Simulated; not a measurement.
# Simulated STM of Al(332), part 2 of 2

What would an STM show on Al(332) at several biases?

Plane-wave DFT, PBE, built-in PAW (the session's first sound run).

So far, work function, upper face (eV): step 2 (relaxing the slab) 4.04.

**3. Images and spectra (continued)**

Band density in the cb plane at fractional x = 0.500, with atoms of Al within 0.2 Å of it.

Values in Å⁻³, 13 rows by 16 columns, each cell a mean:
```
0.001 0.008 0.042 0.039 0.052 0.048 0.039 0.048 0.038 0.029 0.044 0.043 0.011 0.001 0.000 0.000
0.001 0.010 0.048 0.034 0.051 0.048 0.034 0.035 0.045 0.045 0.046 0.047 0.010 0.001 0.000 0.000
0.001 0.011 0.042 0.048 0.033 0.040 0.044 0.042 0.052 0.053 0.027 0.048 0.010 0.001 0.000 0.000
0.002 0.013 0.042 0.037 0.036 0.043 0.049 0.029 0.041 0.043 0.043 0.027 0.005 0.001 0.000 0.000
0.003 0.019 0.045 0.048 0.046 0.024 0.051 0.043 0.041 0.042 0.043 0.016 0.003 0.000 0.000 0.000
0.007 0.045 0.032 0.051 0.058 0.043 0.047 0.042 0.034 0.047 0.047 0.013 0.002 0.000 0.000 0.000
0.006 0.043 0.050 0.050 0.048 0.037 0.033 0.045 0.055 0.032 0.048 0.011 0.001 0.000 0.000 0.000
0.002 0.010 0.021 0.027 0.039 0.046 0.045 0.044 0.050 0.041 0.044 0.009 0.001 0.000 0.000 0.000
0.000 0.002 0.010 0.042 0.048 0.048 0.038 0.040 0.046 0.041 0.026 0.010 0.004 0.001 0.000 0.000
0.000 0.001 0.012 0.049 0.024 0.055 0.047 0.037 0.038 0.045 0.044 0.046 0.022 0.003 0.000 0.000
0.000 0.001 0.012 0.048 0.049 0.040 0.043 0.042 0.042 0.058 0.046 0.034 0.043 0.005 0.000 0.000
0.000 0.002 0.015 0.047 0.041 0.034 0.040 0.054 0.024 0.058 0.056 0.045 0.023 0.003 0.000 0.000
0.000 0.004 0.019 0.037 0.040 0.044 0.034 0.050 0.042 0.040 0.038 0.039 0.012 0.002 0.000 0.000
```
Columns run along c (16.0 Å, from fractional 0.23 to 0.86 of the cell), rows up along b (13.4 Å). Atoms in or near the plane, at fractional coordinates: Al at (0.33, 0.55), Al at (0.37, 0.91), Al at (0.40, 0.27), Al at (0.43, 0.64), Al at (0.47, 0.00), Al at (0.50, 0.37), Al at (0.53, 0.73), Al at (0.57, 0.10), Al at (0.60, 0.46), Al at (0.64, 0.82), Al at (0.66, 0.18).

By hand: a state at energy E under a flat barrier decays with κ = 0.512 √(barrier in eV) Å⁻¹. For the window at +0.3 V the mean barrier is 4.00 − (+0.15) = 3.85 eV, so κ = 1.01 Å⁻¹ for states at the zone centre; the fit gives 1.05 Å⁻¹. It is larger, as for states with momentum along the surface, which decay faster.

Over the biases and setpoints the corrugation runs from 1.4 to 1.5 Å.

**4. A changed input**

A run with a changed input: it repeats the earlier run that gave the images with kpoints.mp_grid.grid from [20, 6, 1] to [5, 2, 1]; its output block differs too.

Contents of input.yaml:

```yaml
crystal:
  lattice:
    - [2.86378246, 0.0, 0.0]
    - [0.0, 13.4323304, 0.0]
    - [0.0, 0.0, 25.6346290124]
  atoms:
    - { symbol: Al, position: [0.5, 0.54545455, 0.3315827194] }
    - { symbol: Al, position: [0.0, 0.72727273, 0.3484244475] }
    - { symbol: Al, position: [0.5, 0.90909091, 0.3652661756] }
    - { symbol: Al, position: [0.0, 0.09090909, 0.3821079036] }
    - { symbol: Al, position: [0.5, 0.27272727, 0.3989496317] }
    - { symbol: Al, position: [0.0, 0.45454545, 0.4157913597] }
    - { symbol: Al, position: [0.5, 0.63636364, 0.4326330878] }
    - { symbol: Al, position: [0.0, 0.8169475679, 0.4496164248] }
    - { symbol: Al, position: [0.5, 1.26359e-05, 0.4657557203] }
    - { symbol: Al, position: [0.0, 0.1861822512, 0.4841295189] }
    - { symbol: Al, position: [0.5, 0.3664497761, 0.4998513024] }
    - { symbol: Al, position: [0.0, 0.5485570777, 0.5150596109] }
    - { symbol: Al, position: [0.5, 0.7313131564, 0.5337072913] }
    - { symbol: Al, position: [0.0, 0.913097559, 0.5495716555] }
    - { symbol: Al, position: [0.5, 0.0962663678, 0.5650842263] }
    - { symbol: Al, position: [0.0, 0.2839037413, 0.5860402238] }
    - { symbol: Al, position: [0.5, 0.463056244, 0.5996529008] }
    - { symbol: Al, position: [0.0, 0.6413632217, 0.617622666] }
    - { symbol: Al, position: [0.5, 0.8187886566, 0.6361590885] }
    - { symbol: Al, position: [0.0, -0.0029078474, 0.6496749992] }
    - { symbol: Al, position: [0.5, 0.1774427511, 0.663166624] }
kpoints:
  mp_grid: { grid: [5, 2, 1] }
hamiltonian:
  xc: pbe
scf:
  occupations: { method: fermi_dirac, width: 0.05 }
  convergence: { dr2_threshold: 1.0e-09 }
  n_extra_bands: 39
efield:
  axis: 3
  dipole_correction: true
  ramp_position: 0.97
  ramp_width: 0.06
output:
  band_densities: [{ e_range: [-1.0, 0] }, { e_range: [0, 1.0] }]
  write_potential: true
  write_density: true
  volumetric_format: npy
```

On the command line:

```bash
> dft run input.yaml --threads 2 --pin off --max-ram 3072MiB --backend cpu --events-out ev --progress --plain --runs-dir out
```

Wall time 73 s (2 threads of Arm Neoverse N1, shared host); peak memory 1.2 GiB.

```tsv
quantity	this run	earlier run	difference
work function, upper face (eV)	3.990	4.005	-0.015
dipole along the normal (e·Å)	0.003526	0.002442	0.0011
decay constant at -1 V (Å⁻¹)	1.139	1.128	0.012
corrugation at -1 V, setpoint from 3.5 Å (Å)	1.465	1.450	0.015
decay constant at +1 V (Å⁻¹)	1.041	1.026	0.015
corrugation at +1 V, setpoint from 3.5 Å (Å)	1.452	1.400	0.052
```

What moves beyond 0.01 in its unit (for the dipole 0.5 % and 5e-5 e·Å, for corrugations under 0.1 Å a tenth of their size): dipole along the normal (+0.00108 e·Å), corrugation at +1 V, setpoint from 3.5 Å (+0.0521 Å), work function, upper face (-0.0153 eV), decay constant at +1 V (+0.0152 Å⁻¹) and corrugation at -1 V, setpoint from 3.5 Å (+0.015 Å), among others.

The change shows in the results, which are not taken further.

**5. Varying the input**

This step: plane-wave DFT, PBE, built-in PAW; Tersoff-Hamann images, but for the change named below.

Another changed input: it repeats the earlier run that gave the images with hamiltonian.pseudopotentials to kind: paw, source: jth, basis.ecutrho_ratio to 8 and basis.xc_grid to 2; its output block differs too.

Changes to input.yaml since step 4:

```diff
@@ -28,5 +28,6 @@
 kpoints:
-  mp_grid: { grid: [5, 2, 1] }
+  mp_grid: { grid: [20, 6, 1] }
 hamiltonian:
   xc: pbe
+  pseudopotentials: { kind: paw, source: jth }
 scf:
@@ -45 +46,4 @@
   volumetric_format: npy
+basis:
+  ecutrho_ratio: 8
+  xc_grid: 2
```

Elapsed: 24 min, on 2 threads; peak memory 2.8 GiB.

This step gave:

```yaml
energy_at_zero_smearing: -11281.9498 eV
work_function_upper_face: 4.008 eV
dipole_along_the_normal: 0.002428 e·Å
decay_constant_at_minus_1_v: 1.127 Å⁻¹
decay_constant_at_plus_1_v: 1.025 Å⁻¹
```

Tip height over the top atom over a1 and a2. Constant current at the density 4.445e-05 e/Å^3, sample bias -1 V.

Ten even steps from '0' (2.48 Å) to '9' (3.90 Å), each cell a mean:
```
8887777777777788
7777777777777777
7777777777777777
6666666666666666
6666666666666666
5555555555555555
4444444444444444
4444444444444444
2222222222222222
1111111111111111
0000000000000000
0000000000000000
1111111111111111
3334444444444433
6666667777766666
8888888888888888
9999999999999999
9999999999999999
9999999999999999
8888888888888888
8888888888888888
8887777777777788
```
Columns: a1 from 0 to 0.938; rows upwards: a2 from 0 to 0.967.

Tip height over the top atom over a1 and a2. Constant current at the density 1.254e-04 e/Å^3, sample bias +1 V.

Ten even steps from '0' (2.59 Å) to '9' (3.97 Å), each cell a mean:
```
7777777777777777
6666666666666666
5555555555555555
4444444444444444
3333444444444333
2222333333333222
2222222222222222
1111111111111111
1111111111111111
0000000000000000
0000000000000000
0000000000000000
0000001111100000
2222333333333222
5555556666655555
7777777777777777
8899999999999998
9999999999999999
9999999999999999
9999999999999999
8888888888888888
8888888888888888
```
Columns: a1 from 0 to 0.938; rows upwards: a2 from 0 to 0.967.

```tsv
quantity	this run	earlier run	difference
work function, upper face (eV)	4.008	4.005	0.0027
dipole along the normal (e·Å)	0.002428	0.002442	-1.4e-5
decay constant at -1 V (Å⁻¹)	1.127	1.128	-5.1e-4
corrugation at -1 V, setpoint from 3.5 Å (Å)	1.449	1.450	-0.0013
decay constant at +1 V (Å⁻¹)	1.025	1.026	-0.0011
corrugation at +1 V, setpoint from 3.5 Å (Å)	1.400	1.400	2.2e-4
```

Nothing in the table moves by 0.01 in its unit (for the dipole 0.5 % and 5e-5 e·Å). The run took 14 SCF cycles against 8.

**6. Summary of results**

```json
{"work function": "4.00 eV", "filled states, sample bias -0.3 V, setpoint the mean density at 3.5 Å": "corrugation 1.4 Å, highest over Al", "filled states, sample bias -1 V, setpoint the mean density at 3.5 Å": "corrugation 1.5 Å, highest over Al", "filled states, sample bias -2 V, setpoint the mean density at 3.5 Å": "corrugation 1.5 Å, highest over Al", "empty states, sample bias +0.3 V, setpoint the mean density at 3.5 Å": "corrugation 1.5 Å, highest 0.9 Å off the nearest upper atom (Al)", "empty states, sample bias +1 V, setpoint the mean density at 3.5 Å": "corrugation 1.4 Å, highest over Al", "empty states, sample bias +2 V, setpoint the mean density at 3.5 Å": "corrugation 1.5 Å, highest over Al"}
```

The bright spots lie over Al in the filled states and over a point to the side of Al or, by bias and height, over Al in the empty states, with corrugations from 1.4 to 1.5 Å. Between 3 and 5 Å the density falls as exp(−2κz) with κ from 0.99 to 1.17 Å⁻¹, so the current drops by a factor of 7.2 to 10 per ångström. On this stepped face the corrugation is mostly the profile of the step. The Tersoff-Hamann model takes an s-wave tip and leaves out forces between tip and sample. The in-plane cell was held at the value typed in, not relaxed.

[Logs are printed without paths, hosts, clocks, repeated set-up lines and the standing remarks that a program may print on its own settings, such as how far it seeks lower states.]

[Hosts, paths, dates, database ids (printed as entryN), source tags and the programs' standing remarks are cut or masked in the printed files.]
